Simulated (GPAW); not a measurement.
## S K ELNES/XANES of zinc-blende (ZnS)₁₋ₓ(CdS)ₓ at x = 0.125 from DFT

What does the S K edge look like in zinc-blende (ZnS)₁₋ₓ(CdS)ₓ at x = 0.125?

Main program and level: GPAW 26.7.0; X-ray absorption from dipole matrix elements to empty bands, plane-wave PAW LDA.

## Step 1: Set-up

The cell holds 16 atoms: 7 Zn, 8 S and 1 Cd. Cell: a = 7.723 Å, b = 7.723 Å, c = 7.723 Å, α = 60.0°, β = 60.0°, γ = 60.0°. 16-atom zinc-blende cell, 1 of 8 Zn sites taken by Cd at random, lattice constants typed for the ends and interpolated (Vegard).

## Step 2: Relaxation

Bond lengths around the absorber set the edge shape, so the atoms are relaxed before any spectrum.

The input, relax.py:

```python
import numpy as np
from ase import Atoms
from ase.parallel import parprint, paropen
from gpaw import GPAW, PW, FermiDirac, Mixer, MixerDif, setup_paths
from ase.optimize import BFGS

atoms = Atoms('ZnSZnSZnSZnSZnSZnSCdSZnS',
    cell=[[0, 5.46125, 5.46125],
     [5.46125, 0, 5.46125],
     [5.46125, 5.46125, 0]],
    scaled_positions=[[0.998719, 0.00128, 0.001623],
     [0.123077, 0.120855, 0.124538],
     [0.000448, 0.996431, 0.500871],
     [0.122757, 0.126657, 0.625523],
     [0.001309, 0.498319, 0.998963],
     [0.124264, 0.624166, 0.126992],
     [0.999636, 0.501532, 0.501705],
     [0.12445, 0.622032, 0.619818],
     [0.497804, 0.000916, 0.000827],
     [0.624585, 0.123951, 0.125202],
     [0.499856, 0.000363, 0.501657],
     [0.624191, 0.12382, 0.623454],
     [0.50174, 0.496275, 0.000797],
     [0.620895, 0.623543, 0.122543],
     [0.496885, 0.497553, 0.495445],
     [0.622063, 0.627502, 0.626938]],
    pbc=True)
atoms.calc = GPAW(legacy_gpaw=True, mode=PW(400, force_complex_dtype=True), xc='LDA', setups={},
    kpts={'size': (3, 3, 3), 'gamma': True}, occupations=FermiDirac(0.08),
    charge=0, mixer=Mixer(0.1, 5, 50), maxiter=150,
    convergence={'density': 0.0001, 'eigenstates': 1e-6}, txt='relax.txt')
steps = []
opt = BFGS(atoms, logfile='-')
opt.attach(lambda: steps.append([atoms.get_potential_energy(), float(np.linalg.norm(atoms.get_forces(), axis=1).max())]))
done = opt.run(fmax=0.05, steps=30)
out = dict(done=bool(done), steps=steps, frac=atoms.get_scaled_positions().tolist())
import json
with paropen('out.json', 'w') as f:
    json.dump(out, f)
```

Launch:

```console
$ OMP_NUM_THREADS=1 mpirun -n 4 gpaw python relax.py
```

Numbers of over 12 decimals in the logs are rounded to 6 here.

The log of the run:

```text
Input parameters:
  convergence: {density: 0.0001,
                eigenstates: 1e-06}
  kpts: {gamma: True,
         size: (3, 3, 3)}
  maxiter: 150
  mixer: {backend: pulay,
          beta: 0.1,
          method: separate,
          nmaxold: 5,
          weight: 50}
  mode: {ecut: 400.0,
         force_complex_dtype: True,
         name: pw}
  occupations: {fixmagmom: False,
                name: fermi-dirac,
[...]
15 S    -0.00164    0.01155   -0.00012
Step     Time          Energy          fmax
BFGS:    0 02:02:48      -64.304462        2.209165
BFGS:    1 02:03:12      -64.491907        1.624414
BFGS:    2 02:03:42      -64.788952        0.280849
BFGS:    3 02:04:04      -64.798046        0.100744
BFGS:    4 02:04:18      -64.798920        0.093161
BFGS:    5 02:04:53      -64.345485        2.041952
BFGS:    6 02:05:28      -64.800654        0.064551
BFGS:    7 02:05:42      -64.800764        0.041302
[key lines of the parts left out:]
Converged after 5 iterations.
Dipole moment: (-23.915570, -23.799249, -26.242891) |e|*Ang
Free energy:    -64.800764
Fermi level: 4.34673
```

Wall time 3.8 min (4 MPI ranks of Intel Xeon at 2.60GHz (Ice Lake), shared host); peak memory 0.36 GiB.

In 7 steps the energy fell by 496 meV (energies extrapolated to zero smearing) and the largest force to 0.041 eV/Å. Atom 14 (S; the text counts from 1, the script from 0) is among those that moved most, by 0.15 Å.

## Step 3: The field without a hole

The ground state comes first: it tells whether the system has a gap, which decides how the excited electron is treated.

The input, scf.py:

```python
import numpy as np
from ase import Atoms
from ase.parallel import parprint, paropen
from gpaw import GPAW, PW, FermiDirac, Mixer, MixerDif, setup_paths
from gpaw.test import gen
setup_paths.insert(0, '.')
gen('S', name='nch1s', xcname='LDA', corehole=(1, 0, 0), write_xml=True)
from gpaw.mpi import world
world.barrier()

atoms = Atoms('ZnSZnSZnSZnSZnSZnSCdSZnS',
    cell=[[0, 5.46125, 5.46125],
     [5.46125, 0, 5.46125],
     [5.46125, 5.46125, 0]],
    scaled_positions=[[0.9991154, 0.9993008, 0.9999602],
     [0.1240433, 0.1239983, 0.1249326],
     [0.9999734, 0.9981372, 0.5004958],
     [0.1234104, 0.125074, 0.6253865],
     [0.0000202, 0.4987308, 0.9995378],
     [0.1059495, 0.6300745, 0.1311219],
     [0.9971989, 0.5001412, 0.500474],
     [0.1245212, 0.6232052, 0.6245915],
     [0.4983396, 0.9998436, 0.9999617],
     [0.6301119, 0.1048284, 0.1320213],
     [0.4982864, 0.9998732, 0.5013487],
     [0.6242797, 0.1243387, 0.6250407],
     [0.4992027, 0.4974595, 0.9994891],
     [0.630632, 0.6305069, 0.1288399],
     [0.4991367, 0.4988104, 0.4973156],
     [0.6284421, 0.6307437, 0.6063469]],
    pbc=True)
atoms.calc = calc = GPAW(legacy_gpaw=True, mode=PW(400, force_complex_dtype=True), xc='LDA', setups={1: 'nch1s'},
    kpts={'size': (3, 3, 3), 'gamma': True}, occupations=FermiDirac(0.05),
    charge=0, mixer=Mixer(0.1, 5, 50), maxiter=150,
    convergence={'density': 0.0001, 'eigenstates': 1e-6}, txt='scf.txt')
energy = atoms.get_potential_energy() + calc.get_reference_energy()
ef = calc.get_fermi_level()
out = dict(energy=energy, fermi=ef, forces=atoms.get_forces().tolist())
parprint(f'all-electron energy {energy:.4f} eV, Fermi level {ef:.4f} eV')
ev = np.array([[calc.get_eigenvalues(k, s) for k in range(len(calc.get_ibz_k_points()))] for s in range(calc.get_number_of_spins())])
out['homo'], out['lumo'], out['counts'] = ev[ev < ef].max(), ev[ev > ef].min(), sorted(set((ev < ef).sum((0, 2)).tolist()))
out['filled'] = (ev[:, 0] < ef).sum(1).tolist()
import json
with paropen('out.json', 'w') as f:
    json.dump(out, f)
```

Launch:

```console
$ OMP_NUM_THREADS=1 mpirun -n 4 gpaw python scf.py
```

The log of the run:

```text
Input parameters:
  convergence: {density: 0.0001,
                eigenstates: 1e-06}
  kpts: {gamma: True,
         size: (3, 3, 3)}
  maxiter: 150
  mixer: {backend: pulay,
          beta: 0.1,
          method: separate,
          nmaxold: 5,
          weight: 50}
  mode: {ecut: 400.0,
         force_complex_dtype: True,
         name: pw}
  occupations: {fixmagmom: False,
                name: fermi-dirac,
                width: 0.05}
  setups: {1: nch1s}

Initialize ...

[... PAW data sets ...]

Reference energy: -580147.950126  # eV

Spin-paired calculation

[... convergence settings ...]
Symmetries present (total): 1
  [... symmetry matrices ...]

27 k-points: 3 x 3 x 3 Monkhorst-Pack grid
14 k-points in the irreducible part of the Brillouin zone
       k-points in crystal coordinates                weights
   0:     0.00000000    0.00000000    0.00000000          1/27
   1:     0.00000000    0.00000000    0.33333333          2/27
   2:     0.00000000    0.33333333   -0.33333333          2/27
   3:     0.00000000    0.33333333    0.00000000          2/27
   4:     0.00000000    0.33333333    0.33333333          2/27
   5:     0.33333333   -0.33333333   -0.33333333          2/27
   6:     0.33333333   -0.33333333    0.00000000          2/27
   7:     0.33333333   -0.33333333    0.33333333          2/27
   8:     0.33333333    0.00000000   -0.33333333          2/27
   9:     0.33333333    0.00000000    0.00000000          2/27
          ...
  13:     0.33333333    0.33333333    0.33333333          2/27

Wave functions: Plane wave expansion
  Cutoff energy: 400.000 eV
  Number of coefficients (min, max): 5888, 5961
  Pulay-stress correction: 0.000000 eV/Ang^3 (de/decut=0.000000)
  Using FFTW library
  Wavefunction extrapolation:
    Improved wavefunction reuse through dual PAW basis

Occupation numbers: Fermi-Dirac:
  width: 0.0500  # eV

Eigensolver
   Davidson(niter=2)

Densities:
  Coarse grid: 36*36*36 grid
  Fine grid: 72*72*72 grid
  Total Charge: 0.000000

Density mixing:
  Method: separate
  Backend: pulay
  Linear mixing parameter: 0.1
  old densities: 5
  Width of damping distribution: 1.1
  Damping of long wavelength oscillations: 50

[... Hamiltonian set-up ...]
Number of atoms: 16
Number of atomic orbitals: 104
Number of bands in calculation: 91
Number of valence electrons: 144
Bands to converge: occupied

... initialized

Initializing position-dependent things.

Density initialized from atomic densities
Creating initial wave functions:
  91 bands from LCAO basis set

                                    Zn
                            Zn

                     Zn           Zn
                          Zn
                       S
                            Cd
                S
                   Zn
                 S
         S            S
                          Zn
              S

               S
       S

Atomic positions and initial magnetic moments

Positions:
   0 Zn    10.918464   10.917452   10.913850    ( 0.0000,  0.0000,  0.0000)
   1 S      1.359474    1.359720    1.354617    ( 0.0000,  0.0000,  0.0000)
   2 Zn     8.184409    8.194437   10.912182    ( 0.0000,  0.0000,  0.0000)
   3 S      4.098452    4.089367    1.357035    ( 0.0000,  0.0000,  0.0000)
   4 Zn     8.182419    5.458836    2.723804    ( 0.0000,  0.0000,  0.0000)
   5 S      4.157084    1.294706    4.019611    ( 0.0000,  0.0000,  0.0000)
   6 Zn     5.464610    8.179166    8.177349    ( 0.0000,  0.0000,  0.0000)
[...]
13 S      4.146983    4.147666    6.887395    ( 0.0000,  0.0000,  0.0000)
  14 Zn     5.440093    5.441875    5.450039    ( 0.0000,  0.0000,  0.0000)
  15 S      6.756061    6.743491    6.876728    ( 0.0000,  0.0000,  0.0000)

Unit cell:
           periodic     x           y           z      points  spacing
  1. axis:    yes    0.000000    5.461250    5.461250    36     0.1752
  2. axis:    yes    5.461250    0.000000    5.461250    36     0.1752
  3. axis:    yes    5.461250    5.461250    0.000000    36     0.1752

  Lengths:   7.723374   7.723374   7.723374
  Angles:   60.000000  60.000000  60.000000

Effective grid spacing dv^(1/3) = 0.1911

iter:   1   -66.485909
iter:   2   -66.308529   -0.15  -1.19
iter:   3   -64.858644   -1.11  -1.26
iter:   4   -64.938651   -1.76  -1.58
iter:   5   -64.952458   -1.86  -1.64
iter:   6   -64.840454   -2.74  -2.10
iter:   7   -64.806442   -2.40  -2.63
iter:   8   -64.802680c  -3.39  -3.06
iter:   9   -64.800875c  -4.32  -3.17
iter:  10   -64.801672c  -4.44  -3.30
iter:  11   -64.800913c  -4.23  -3.51
iter:  12   -64.800815c  -5.11  -3.88
iter:  13   -64.800764c  -5.87  -4.15c
iter:  14   -64.800763c  -6.86c -4.57c

Converged after 14 iterations.

Dipole moment: (-23.915837, -23.799776, -26.243251) |e|*Ang

Energy contributions relative to reference atoms: (reference = -580147.950126)

Kinetic:        +71.751784
Potential:      -61.573035
External:        +0.000000
XC:             -75.149383
Entropy (-ST):   -0.000000
Local:           +0.169871
SIC:             +0.000000
--------------------------
Free energy:    -64.800763
Extrapolated:   -64.800763

Showing only first 2 kpts
 Kpt  Band  Eigenvalues  Occupancy
  0    70      3.46697    2.00000
  0    71      3.46797    2.00000
  0    72      5.11363    0.00000
  0    73      6.41348    0.00000

  1    70      3.23957    2.00000
  1    71      3.23984    2.00000
  1    72      6.27379    0.00000
  1    73      6.56748    0.00000

Fermi level: 4.31924

Gap: 1.646 eV
Transition (v -> c):
  (s=0, k=0, n=71, [0.00, 0.00, 0.00]) -> (s=0, k=0, n=72, [0.00, 0.00, 0.00])
No difference between direct/indirect transitions

Forces in eV/Ang:
  0 Zn   -0.00803    0.00179    0.01763
  1 S     0.00304   -0.00145    0.00883
  2 Zn    0.00772   -0.01476    0.00398
  3 S    -0.00680    0.00906    0.00163
  4 Zn   -0.01750   -0.01108   -0.00711
  5 S     0.00190   -0.00504   -0.00300
  6 Zn   -0.01624    0.02257   -0.00106
[...]
13 S    -0.00286    0.00456   -0.01522
 14 Zn    0.03157    0.02804   -0.00352
 15 S    -0.01489    0.00398   -0.00115
Scalar-relativistic atomic LDA calculation for S (Sulfur, Z=16)
Core hole in 1s state (1s occupation: 2.0)
450 radial gridpoints.
|------------------------------------------------|
|------------------------------------------------|
[... the atom generator's iteration count ...]

Energy contributions:
-------------------------
Kinetic:     +398.923399
XC:           -24.210329
Potential:   -772.509196
-------------------------
Total:       -397.796126

state      eigenvalue         ekin         rmax
-----------------------------------------------
1s^2.0 :   -88.078630   121.519046        0.063
2s^2.0 :    -7.745453    18.438857        0.389
2p^6.0 :    -5.751715    17.606302        0.325
3s^2.0 :    -0.634959     2.788351        1.406
3p^4.0 :    -0.261139     1.948270        1.598
-----------------------------------------------
(units: Bohr and Hartree)

Generating PAW setup
Kinetic energy of the core from tauc = 386.637961197899
Cutoffs:
rc(s)=1.840
rc(p)=1.850
rc(d)=1.700
rc(vbar)=1.720
rc(comp)=1.430
rc(nct)=1.850

Kinetic energy of the core states: 385.553617
Charge: 0.0
Core electrons: 10.0
Valence electrons: 6.0
Pseudo-core charge: 0.059824
Shape function alpha=4.890
Pseudo-electron charge 6.430847
state    eigenvalue         norm
--------------------------------
3s(2) :    -0.634959     1.191395
*s    :     0.365041
3p(4) :    -0.261139     0.997058
*p    :     0.738861
*d    :     0.000000
--------------------------------

Diagonalizing with gridspacing h=0.050

state   all-electron     PAW
-------------------------------
3s:      -0.634959    -0.635587
3p:      -0.261139    -0.261554
*d:                    0.043150
*f:                    0.074695
-------------------------------
all-electron energy -580212.7509 eV, Fermi level 4.3192 eV
```

It took 47 s on 4 MPI ranks; peak memory 0.35 GiB; 3.1 min of CPU time.

The mesh shows a gap of 1.65 eV. The excited electron is kept all the same, so that all members of the series, with or without a gap, are treated alike.

## Step 4: Cell without a hole, the energy reference

The photon energy needs a difference of total energies, so the cell and mesh of the coming hole run are first run without a hole.

scf.py, as its differences from that of step 3:

```diff
@@ -32,3 +32,3 @@
 atoms.calc = calc = GPAW(legacy_gpaw=True, mode=PW(400, force_complex_dtype=True), xc='LDA', setups={1: 'nch1s'},
-    kpts={'size': (3, 3, 3), 'gamma': True}, occupations=FermiDirac(0.05),
+    kpts={'size': (3, 3, 3), 'gamma': True}, occupations=FermiDirac(0.02),
     charge=0, mixer=Mixer(0.1, 5, 50), maxiter=150,
```

The log of the run:

```text
Input parameters:
  convergence: {density: 0.0001,
                eigenstates: 1e-06}
  kpts: {gamma: True,
         size: (3, 3, 3)}
  maxiter: 150
  mixer: {backend: pulay,
          beta: 0.1,
          method: separate,
          nmaxold: 5,
          weight: 50}
  mode: {ecut: 400.0,
         force_complex_dtype: True,
         name: pw}
  occupations: {fixmagmom: False,
                name: fermi-dirac,
[...]
3s(2) :    -0.634959     1.191395
*s    :     0.365041
3p(4) :    -0.261139     0.997058
*p    :     0.738861
*d    :     0.000000
--------------------------------

Diagonalizing with gridspacing h=0.050

state   all-electron     PAW
-------------------------------
3s:      -0.634959    -0.635587
3p:      -0.261139    -0.261554
*d:                    0.043150
*f:                    0.074695
-------------------------------
all-electron energy -580212.7509 eV, Fermi level 3.9639 eV
[key lines of the parts left out:]
Converged after 14 iterations.
Dipole moment: (-23.915837, -23.799776, -26.243251) |e|*Ang
Free energy:    -64.800763
Fermi level: 3.96394
```

Elapsed: 48 s, on 4 MPI ranks; peak memory 0.35 GiB; 3.2 min of CPU time.

Reference energy: -580212.751 eV with the cores included.

(Part 1 of 3 ends here.)

[Banner, clock and machine lines of the logs are left out without a mark of their own.]

[Logs are printed without paths, hosts, clocks, repeated set-up lines and the standing remarks that a program may print on its own settings, such as how far it seeks lower states.]

[Hosts, paths, dates, database ids (printed as entryN), source tags and the programs' standing remarks are cut or masked in the printed files.]

[Lists of maxima count a maximum above −3 eV only where it reaches 4 % of the highest in the window and stands out from its surroundings by 2 % of it (1.5 % where it reaches 55 %); shoulders and weaker maxima are passed over, and of the rest the first, up to two pre-edge ones and the few strongest are named.]
